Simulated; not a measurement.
# The stack of blue phosphorene under 2H-MoSSe, shifted by two thirds of the diagonal under a gate

Aim: charge, voltage and capacitance of the stack of blue phosphorene under 2H-MoSSe, shifted by two thirds of the diagonal in a field-effect set-up.

Method: plane-wave DFT, PBE-D3(BJ), built-in PAW, in the first sound run; inputs show where later runs differ.

Report form: the programs' logs are mostly left out.

## (1) Set-up

The cell holds 5 atoms: 2 P, 1 Se, 1 Mo and 1 S. Cell: a = 3.265 Å, b = 3.265 Å, c = 25.783 Å, α = 90.0°, β = 90.0°, γ = 120.0°. Regions: layer 1: blue phosphorene, 2 atoms (2 P); layer 2: 2H-MoSSe, 3 atoms (1 Se, 1 Mo and 1 S). Vacuum lies along c.

As a file:

```cif
data_structure
_symmetry_space_group_name_H-M 'P 1'
_symmetry_Int_Tables_number 1
_cell_length_a 3.2650
_cell_length_b 3.2650
_cell_length_c 25.7831
_cell_angle_alpha 90.000
_cell_angle_beta 90.000
_cell_angle_gamma 120.000
_cell_volume 238.03
loop_
_atom_site_label
_atom_site_type_symbol
_atom_site_fract_x
_atom_site_fract_y
_atom_site_fract_z
_atom_site_occupancy
P1 P 0.66667 0.33333 0.34907 1
P2 P 0.33333 0.66667 0.39716 1
Se3 Se 0.00000 0.00000 0.51933 1
Mo4 Mo 0.66667 0.33333 0.58947 1
S5 S 0.00000 0.00000 0.65093 1
```

## (2) Relaxation

The starting cell is a guess, so the in-plane lattice and the atoms are relaxed first, with the slab cut off from its images along the normal. The program lengthens the vector along the normal by itself, so c and the volume that it reports differ from the typed ones.

The input, input.yaml:

```yaml
crystal:
  lattice:
    - [3.265, 0.0, 0.0]
    - [-1.6325, 2.8275729434, 0.0]
    - [0.0, 0.0, 25.7830713782]
  atoms:
    - { symbol: P, position: [0.6666666667, 0.3333333333, 0.3490662485] }
    - { symbol: P, position: [0.3333333333, 0.6666666667, 0.3971598205] }
    - { symbol: Se, position: [0.0, 0.0, 0.5193330074] }
    - { symbol: Mo, position: [0.6666666667, 0.3333333333, 0.58947304] }
    - { symbol: S, position: [0.0, 0.0, 0.6509337515] }
  periodic: [true, true, false]
kpoints:
  mp_grid: { grid: [12, 12, 1] }
hamiltonian:
  xc: pbe
  dispersion: d3bj
scf:
  occupations: { method: fermi_dirac, width: 0.05 }
  convergence: { dr2_threshold: 1.0e-09 }
relax:
  f_tol: 0.004
  max_steps: 90
  cell: {}
output:
  write_potential: true
  write_density: true
  volumetric_format: npy
```

Launch:

```
> dft run input.yaml --threads 8 --pin off --max-ram 12288MiB --backend cpu --events-out ev --progress --plain --runs-dir out
```

Run time: 30 s. Hardware: 8 threads of Arm Neoverse V1, shared host; peak memory 0.99 GiB.

Step by step:

| step | energy less that of the first step (eV) | largest force component (eV/Å) | volume (Å³) |
| --- | --- | --- | --- |
| 1 | 0.0000 | 1.5997 | 363.43 |
| 2 | 0.1270 | 3.2455 | 358.86 |
| 3 | -0.1447 | 0.3753 | 355.62 |
| 4 | -0.1480 | 0.2038 | 357.95 |
| 5 | -0.1524 | 0.0586 | 356.62 |
| 6 | -0.1529 | 0.0094 | 356.22 |
| 7 | -0.1530 | 0.0037 | 356.22 |
| 8* | -0.1528 | 0.0036 | 356.22 |

Relaxation steps marked * repeat the geometry before them on a plane-wave basis chosen anew for their cell, so energy and pressure can jump there. Relaxation step 2 was tried and not accepted.

The run keeps the 6 symmetry operations that it works with, so distortions that break them were not tested.

| cell as run | before | after | change |
| --- | --- | --- | --- |
| a (Å) | 3.265 | 3.232 | -1.0 % |
| b (Å) | 3.265 | 3.232 | -1.0 % |

The atoms that moved most (Å, along periodic axes as changes of fractional coordinates times the final cell, across vacuum about the mean position):

| atom | dx | dy | dz | length |
| --- | --- | --- | --- | --- |
| S5 | 0.000 | 0.000 | -0.091 | 0.091 |
| Se3 | 0.000 | 0.000 | 0.071 | 0.071 |
| Mo4 | 0.000 | 0.000 | -0.036 | 0.036 |
| P2 | 0.000 | 0.000 | 0.032 | 0.032 |
| P1 | 0.000 | 0.000 | 0.024 | 0.024 |

Final coordinates:

```xyz
5
Lattice="3.2324 0.0000 0.0000 -1.6162 2.7994 0.0000 0.0000 0.0000 39.3661" Properties=species:S:1:pos:R:3
P     1.6162    0.9331    9.0240
P     0.0000    1.8662   10.2719
Se    0.0000    0.0000   13.4606
Mo    1.6162    0.9331   15.1628
S     0.0000    0.0000   16.6922
```

The lattice constant a goes from 3.265 to 3.232 Å.

## (3) Gated layer, added electrons 0

The slab is cut off from its images along the normal. A charged sheet stands for each gate, the layer takes the opposite charge, and a barrier ahead of the sheet keeps electrons from leaking to it. The uncharged case sets the zero; a dense mesh is needed because few carriers fill a small part of the zone.

The cell differs from the one that the last finished run ended in (c 39.366 → 45.468 Å).

The input, input.yaml:

```yaml
crystal:
  lattice:
    - [3.2324322589, 0.0, 0.0]
    - [-1.6162161295, 2.7993684523, 0.0]
    - [0.0, 0.0, 45.4681191922]
  atoms:
    - { symbol: P, position: [0.6666666667, 0.3333333333, 0.4156758699] }
    - { symbol: P, position: [0.3333333333, 0.6666666667, 0.4431216028] }
    - { symbol: Se, position: [0.0, 0.0, 0.5132508501] }
    - { symbol: Mo, position: [0.6666666667, 0.3333333333, 0.5506881662] }
    - { symbol: S, position: [0.0, 0.0, 0.5843241301] }
  periodic: [true, true, false]
  symmetry: { detect: true }
kpoints:
  mp_grid: { grid: [66, 66, 1] }
  band_path:
    path: [[0, 0, 0], [0.5, 0, 0], [0.33333333, 0.33333333, 0], [0, 0, 0]]
    npoints: 16
hamiltonian:
  xc: pbe
  dispersion: d3bj
scf:
  occupations: { method: fermi_dirac, width: 0.05 }
  convergence: { dr2_threshold: 1.0e-10 }
output:
  forces: true
  eigenvalues: true
  dos: { projected: true, e_range: [-3, 3], de: 0.01 }
  write_potential: true
  write_density: true
  volumetric_format: npy
  elf: true
external_charges:
  - { charge: 0, barrier: 10, axis: 3, height: 29.568, sigma: 0.25 }
```

Run time: 2 min. Hardware: 8 threads; peak memory 3.5 GiB; 16 min of CPU time.

This step gave:

- gap along the path: 0.9525 eV
- smallest direct gap along the path: 1.177 eV
- gap, the smaller of path and mesh: 0.9511 eV
- potential beyond the upper barrier and gate, less the barrier, from the Fermi level: 5.373 eV

Running mean over a fixed 2.7 Å (it still follows the layers) of the planar mean; beyond a gate it holds the 10 eV model barrier. Table of electron's electrostatic potential energy less the Fermi level by z:

| z (Å) | electron's electrostatic potential energy less the Fermi level (eV) |
| --- | --- |
| 4 | 4.70 |
| 6 | 4.70 |
| 8 | 4.70 |
| 10 | 4.70 |
| 12 | 4.70 |
| 14 | 4.70 |
| 16 | 4.62 |
| 18 | -2.55 |
| 20 | -8.85 |
| 22 | -0.145 |
| 24 | -9.02 |
| 26 | -9.71 |
| 28 | 2.52 |
| 30 | 12.0 |
| 32 | 15.4 |
| 34 | 15.4 |
| 36 | 15.4 |
| 38 | 15.4 |
| 40 | 15.4 |

The density of states has structure finer than the step of the table below, so its rows give means over 0.1 eV, whole bins alone (the curve runs from -3 to 2.29 eV). Peaks (eV: height): -2.28: 8.97, -2.02: 8.97, -1.18: 8.34, 1.51: 15.2, 1.68: 8.36, 2.16: 7.60, 2.22: 7.43.

Table of density of states by energy, zero at the Fermi level of the run, which the smearing sets inside the gap; means over each step:

| energy (eV) | density of states (states/eV a cell) |
| --- | --- |
| -2.9 | 4.38 |
| -2.8 | 3.12 |
| -2.7 | 2.55 |
| -2.6 | 2.69 |
| -2.5 | 2.95 |
| -2.4 | 3.48 |
| -2.3 | 6.77 |
| -2.2 | 5.53 |
| -2.1 | 5.66 |
| -2.0 | 6.59 |
| -1.9 | 2.73 |
| -1.8 | 2.26 |
| -1.7 | 1.70 |
| -1.6 | 1.81 |
| -1.5 | 1.85 |
| -1.4 | 2.62 |
| -1.3 | 3.51 |
| -1.2 | 5.91 |
| -1.1 | 6.12 |
| -1.0 | 2.80 |
| -0.9 | 2.30 |
| -0.8 | 1.75 |
| -0.7 | 1.32 |
| -0.6 | 0.986 |
| -0.5 | 0.553 |
| -0.4 | 0 |
| -0.3 | 0 |
| -0.2 | 0 |
| -0.1 | 0 |
| 0.0 | 0 |
| 0.1 | 0 |
| 0.2 | 0 |
| 0.3 | 0 |
| 0.4 | 0 |
| 0.5 | 0.566 |
| 0.6 | 1.24 |
| 0.7 | 1.21 |
| 0.8 | 1.18 |
| 0.9 | 1.24 |
| 1.0 | 1.54 |
| 1.1 | 2.50 |
| 1.2 | 4.89 |
| 1.3 | 3.35 |
| 1.4 | 1.71 |
| 1.5 | 6.87 |
| 1.6 | 5.53 |
| 1.7 | 6.66 |
| 1.8 | 4.28 |
| 1.9 | 4.42 |
| 2.0 | 5.69 |
| 2.1 | 5.67 |
| 2.2 | 6.21 |

Projected DOS per atom over height of the atomic layer and energy from the Fermi level. Layers: P P Se Mo S from below.

Ten even steps from '0' (0.00 states/eV) to '9' (2.74 states/eV), each cell a mean:
```
22293
11282
22291
11281
22160
11010
11000
00000
00000
00000
00000
00000
00030
00152
22374
11121
11111
22332
22644
21423
11212
22133
```
Columns: height of the atomic layer (Å) from 18.9 to 26.6 (not evenly spaced); rows upwards: energy from the Fermi level (eV) from -2.98 to 2.27.

Electronic bands along the path, in eV, zero at the Fermi level of the run, which the smearing sets inside the gap:

| point | band 20 | band 21 | band 22 | band 23 | band 24 | band 25 | band 26 | band 27 |
| --- | --- | --- | --- | --- | --- | --- | --- | --- |
| Γ | -1.44 | -1.44 | -1.36 | -0.48 | 2.26 | 2.26 | 2.52 | 2.52 |
| halfway | -2.29 | -2.02 | -1.29 | -1.21 | 0.85 | 1.51 | 1.77 | 2.30 |
| M | -3.15 | -2.29 | -1.33 | -1.21 | 0.61 | 1.54 | 1.61 | 2.16 |
| halfway | -2.98 | -2.90 | -2.36 | -0.82 | 1.25 | 1.54 | 2.20 | 2.74 |
| K | -3.27 | -3.20 | -2.77 | -0.58 | 0.59 | 1.02 | 2.20 | 2.79 |
| halfway | -2.38 | -1.97 | -1.33 | -1.14 | 1.22 | 1.68 | 2.07 | 2.29 |
| Γ | -1.44 | -1.44 | -1.36 | -0.48 | 2.26 | 2.26 | 2.52 | 2.52 |

Electrostatic potential energy in the ca plane at fractional y = 0.333, with atoms of P and Mo within 0.2 Å of it. With pseudopotentials it is smooth inside the atoms' cores, unlike the true potential.

Ten even steps from '0' (-67 eV) to '9' (10 eV), each cell a mean:
```
87545777888888877764346788888888999999999999
75101578888888887630004788888888999999999999
74000478888888887620003788888888999999999999
75202578888888887630014788888888999999999999
87656777888888877764456788888888999999999999
88777777788888767777777777888888999999999999
88887766788887766778887767888888999999999999
88777777788888767777777777888888999999999999
```
Columns run along c (16.0 Å, from fractional 0.39 to 0.74 of the cell; values clipped at the 3rd and 97th percentile), rows up along a (3.2 Å). Atoms in or near the plane, at fractional coordinates: P at (0.42, 0.67), Mo at (0.55, 0.67).

Valence density in the ca plane at fractional y = 0.333, with atoms of P and Mo within 0.2 Å of it. It is the smooth field of the valence electrons, not physical close to the nuclei.

Ten steps, logarithmic in the rise over the least value, from '0' (0.0 e/Å³) to '9' (6.4 e/Å³), each cell a mean:
```
00012344544321101123344677543321000000000000
00013454454321000112336899743211000000000000
00013552344311000012237999853210000000000000
00012454454321000112336899743211000000000000
00002344544322101123344566543321000000000000
00001123344432111234443333444432100000000000
00000122334433211244543333344432100000000000
00001223444432111234443344444432100000000000
```
Columns run along c (16.0 Å, from fractional 0.36 to 0.71 of the cell), rows up along a (3.2 Å). Atoms in or near the plane, at fractional coordinates: P at (0.42, 0.67), Mo at (0.55, 0.67).

ELF in the ca plane at fractional y = 0.333, with atoms of P and Mo within 0.2 Å of it. It is the smooth field of the valence electrons, not physical close to the nuclei.

Ten even steps from '0' (0.00) to '9' (0.97), each cell a mean:
```
88877764320013455324542454321000000000000000
99514642100000122257674221100000000000000000
99301441000000012266475211000000000000000000
99624652100001123257764222100000000000000000
88777765420013455324432455321000000000000000
33456666651036776632224677653100000000000000
01124567762036777643235777764200000000000000
34556666651036676532224677653100000000000000
```
Columns run along c (16.0 Å, from fractional 0.39 to 0.74 of the cell), rows up along a (3.2 Å). Atoms in or near the plane, at fractional coordinates: P at (0.42, 0.67), Mo at (0.55, 0.67).

The gap, the smaller of path and mesh, is 0.951 eV.

## (4) Gated layer, added electrons 3×10¹³ per cm²

input.yaml, the sections that differ from step 3:

```yaml
total_charge: -0.027146
kpoints:
  mp_grid: { grid: [66, 66, 1] }
output:
  forces: true
  eigenvalues: true
  write_potential: true
  write_density: true
  volumetric_format: npy
external_charges:
  - { charge: 0, barrier: 10, axis: 3, height: 29.568, sigma: 0.25 }
  - { charge: 0.027146, axis: 3, height: 31.068, sigma: 0.5 }
# crystal, hamiltonian, scf: as in step 3
```

It took 2.1 min on 8 threads; peak memory 3.5 GiB.

Numbers from this step:

| Item | Value |
| --- | --- |
| energy at zero smearing | -12842.5386 eV |
| potential beyond the upper barrier and gate, less the barrier, from the Fermi level | 2.673 eV |

Force by atom:

| atom | x (eV/Å) | y (eV/Å) | z (eV/Å) | size |
| --- | --- | --- | --- | --- |
| P1 | 0.0000 | 0.0000 | 0.0597 | 0.0597 |
| P2 | 0.0000 | 0.0000 | -0.0566 | 0.0566 |
| Se3 | 0.0000 | 0.0000 | -0.0318 | 0.0318 |
| Mo4 | 0.0000 | 0.0000 | 0.0475 | 0.0475 |
| S5 | 0.0000 | 0.0000 | -0.0355 | 0.0355 |

Against the uncharged case this takes +2.70 V.

## (5) Gated layer, added electrons -3×10¹³ per cm²

input.yaml, as its differences from that of step 4:

```diff
@@ -13,3 +13,3 @@
   symmetry: { detect: true }
-total_charge: -0.027146
+total_charge: 0.027146
 kpoints:
@@ -30,2 +30,2 @@
   - { charge: 0, barrier: 10, axis: 3, height: 29.568, sigma: 0.25 }
-  - { charge: 0.027146, axis: 3, height: 31.068, sigma: 0.5 }
+  - { charge: -0.027146, axis: 3, height: 31.068, sigma: 0.5 }
```

Wall time 2 min (8 threads); peak memory 3.5 GiB; 16 min of CPU time.

Against the uncharged case this takes -2.37 V.

## (6) Gated layer, added electrons 8×10¹³ per cm²

input.yaml, as its differences from that of step 5:

```diff
@@ -13,3 +13,3 @@
   symmetry: { detect: true }
-total_charge: 0.027146
+total_charge: -0.07239
 kpoints:
@@ -30,2 +30,2 @@
   - { charge: 0, barrier: 10, axis: 3, height: 29.568, sigma: 0.25 }
-  - { charge: -0.027146, axis: 3, height: 31.068, sigma: 0.5 }
+  - { charge: 0.07239, axis: 3, height: 31.068, sigma: 0.5 }
```

Elapsed: 2.2 min, on 8 threads; peak memory 3.5 GiB; 17 min of CPU time.

Against the uncharged case this takes +6.09 V.

## (7) Gated layer, added electrons -8×10¹³ per cm²

input.yaml, as its differences from that of step 6:

```diff
@@ -13,3 +13,3 @@
   symmetry: { detect: true }
-total_charge: -0.07239
+total_charge: 0.07239
 kpoints:
@@ -30,2 +30,2 @@
   - { charge: 0, barrier: 10, axis: 3, height: 29.568, sigma: 0.25 }
-  - { charge: 0.07239, axis: 3, height: 31.068, sigma: 0.5 }
+  - { charge: -0.07239, axis: 3, height: 31.068, sigma: 0.5 }
```

It took 2 min on 8 threads; peak memory 3.5 GiB; 16 min of CPU time.

Against the uncharged case this takes -5.64 V.

## (8) Gated layer, added electrons 15×10¹³ per cm²

input.yaml, the sections that differ from step 7:

```yaml
total_charge: -0.135732
kpoints:
  mp_grid: { grid: [66, 66, 1] }
  band_path:
    path: [[0, 0, 0], [0.5, 0, 0], [0.33333333, 0.33333333, 0], [0, 0, 0]]
    npoints: 16
output:
  forces: true
  eigenvalues: true
  dos: { projected: true, e_range: [-3, 3], de: 0.01 }
  write_potential: true
  write_density: true
  volumetric_format: npy
  elf: true
external_charges:
  - { charge: 0, barrier: 10, axis: 3, height: 29.568, sigma: 0.25 }
  - { charge: 0.135732, axis: 3, height: 31.068, sigma: 0.5 }
# crystal, hamiltonian, scf: as in step 7
```

Run time: 2.3 min. Hardware: 8 threads; peak memory 3.5 GiB; 18 min of CPU time.

Running mean over a fixed 2.7 Å (it still follows the layers) of the planar mean; beyond a gate it holds the 10 eV model barrier. Table of electron's electrostatic potential energy less the Fermi level by z:

| z (Å) | electron's electrostatic potential energy less the Fermi level (eV) |
| --- | --- |
| 4 | 4.28 |
| 5 | 4.28 |
| 6 | 4.28 |
| 7 | 4.28 |
| 8 | 4.28 |
| 9 | 4.28 |
| 10 | 4.28 |
| 11 | 4.28 |
| 12 | 4.28 |
| 13 | 4.28 |
| 14 | 4.28 |
| 15 | 4.27 |
| 16 | 4.20 |
| 17 | 2.95 |
| 18 | -2.96 |
| 19 | -8.97 |
| 20 | -9.27 |
| 21 | -3.75 |
| 22 | -0.900 |
| 23 | -3.59 |
| 24 | -10.1 |
| 25 | -11.6 |
| 26 | -10.9 |
| 27 | -4.05 |
| 28 | -0.341 |
| 29 | 3.17 |
| 30 | 4.61 |
| 31 | 5.89 |
| 32 | 5.19 |
| 33 | 5.00 |
| 34 | 4.99 |
| 35 | 4.99 |
| 36 | 4.99 |
| 37 | 4.99 |
| 38 | 4.99 |
| 39 | 4.99 |
| 40 | 4.99 |
| 41 | 4.99 |

Against the uncharged case this takes +10.38 V.

## (9) Gated layer, added electrons -15×10¹³ per cm²

input.yaml, as its differences from that of step 8:

```diff
@@ -13,3 +13,3 @@
   symmetry: { detect: true }
-total_charge: -0.135732
+total_charge: 0.135732
 kpoints:
@@ -35,2 +35,2 @@
   - { charge: 0, barrier: 10, axis: 3, height: 29.568, sigma: 0.25 }
-  - { charge: 0.135732, axis: 3, height: 31.068, sigma: 0.5 }
+  - { charge: -0.135732, axis: 3, height: 31.068, sigma: 0.5 }
```

Run time: 2.5 min. Hardware: 8 threads; peak memory 3.5 GiB.

Against the uncharged case this takes -10.25 V.

## (10) The series together

This step: plane-wave DFT, PBE-D3(BJ), built-in PAW; charging by gates.

The potential behind each gate is read from every run and counted from the uncharged case.

Voltage on the gate against the layer's Fermi level, from the uncharged case. Table of gate voltage by added electrons:

| added electrons (10¹³ per cm²) | gate voltage (V) |
| --- | --- |
| -15.0 | -10.2 |
| -8.0 | -5.64 |
| -3.0 | -2.37 |
| 0.0 | 0 |
| 3.0 | 2.70 |
| 8.0 | 6.09 |
| 15.0 | 10.4 |

Charge step over voltage step between neighbouring densities. Total capacitance against added electrons:

| added electrons (10¹³ per cm²) | total capacitance (µF/cm²) |
| --- | --- |
| -11.50 | 2.43 |
| -5.50 | 2.45 |
| -1.50 | 2.03 |
| 1.50 | 1.78 |
| 5.50 | 2.36 |
| 11.50 | 2.62 |

Work function of the face away from the gate. The work function of the far face by added electrons:

| added electrons (1e13 /cm²) | work function of the far face (eV) |
| --- | --- |
| -15.0 | 5.16 |
| -8.0 | 5.13 |
| -3.0 | 5.12 |
| 0.0 | 4.70 |
| 3.0 | 4.27 |
| 8.0 | 4.27 |
| 15.0 | 4.28 |

By hand: 10¹³ electrons per cm² are 0.001 e/Å², which by Gauss's law end a field of 0.181 V/Å. At 15×10¹³ holes per cm² the field towards a gate is 2.714 V/Å, which over the 4.5 Å from the outer atoms would drop 12.21 V; the run needs 10.25 V.

## (11) Relaxing the charged layer, added electrons -15×10¹³ per cm²

This step: plane-wave DFT, PBE-D3(BJ), built-in PAW.

The charged layer is pulled towards the gate and its bonds change, so the atoms are relaxed with one height held.

input.yaml, the sections that differ from step 9:

```yaml
kpoints:
  mp_grid: { grid: [18, 18, 1] }
scf:
  occupations: { method: fermi_dirac, width: 0.05 }
  convergence: { dr2_threshold: 1.0e-09 }
relax:
  f_tol: 0.003
  max_steps: 50
  constraints: [{ site: 2, fix: z }]
output:
  write_potential: true
  write_density: true
  volumetric_format: npy
# crystal, total_charge, hamiltonian, external_charges: as in step 9
```

Wall time 30 s (8 threads); peak memory 1.1 GiB; 3.8 min of CPU time.

Step by step:

| step | energy less that of the first step (eV) | largest force component (eV/Å) |
| --- | --- | --- |
| 1 | 0.0000 | 0.2128 |
| 2 | -0.0008 | 0.0795 |
| 3 | -0.0012 | 0.0091 |
| 4 | -0.0012 | 0.0007 |

The run keeps the 6 symmetry operations that it works with, so distortions that break them were not tested.

The atoms that moved most (Å):

| atom | dx | dy | dz | length |
| --- | --- | --- | --- | --- |
| P1 | 0.000 | 0.000 | 0.034 | 0.034 |
| P2 | 0.000 | 0.000 | 0.033 | 0.033 |
| Mo4 | 0.000 | 0.000 | 0.011 | 0.011 |
| S5 | 0.000 | 0.000 | 0.006 | 0.006 |

Final coordinates:

```xyz
5
Lattice="3.2324 0.0000 0.0000 -1.6162 2.7994 0.0000 0.0000 0.0000 45.4681" Properties=species:S:1:pos:R:3
P     1.6162    0.9331   18.9338
P     0.0000    1.8662   20.1811
Se    0.0000    0.0000   23.3366
Mo    1.6162    0.9331   25.0502
S     0.0000    0.0000   26.5736
```

Numbers from this step:

| Quantity | Value |
| --- | --- |
| energy at zero smearing | -12841.0343 eV |
| potential beyond the upper barrier and gate, less the barrier, from the Fermi level | 15.59 eV |

The relaxation took 4 steps and lowered the energy by 0.0012 eV; the largest force on the free atoms ends at 6.8e-4 eV/Å.

(Continued in part 2 of 2.)

[Logs are printed without paths, hosts, clocks, repeated set-up lines and the standing remarks that a program may print on its own settings, such as how far it seeks lower states.]

[Hosts, paths, dates, database ids (printed as entryN), source tags and the programs' standing remarks are cut or masked in the printed files.]

[Maps of the electrostatic potential energy from the program leave out the sawtooth potential of an applied field or a dipole correction, so their vacuum need not be flat; planar profiles and work functions include it.]
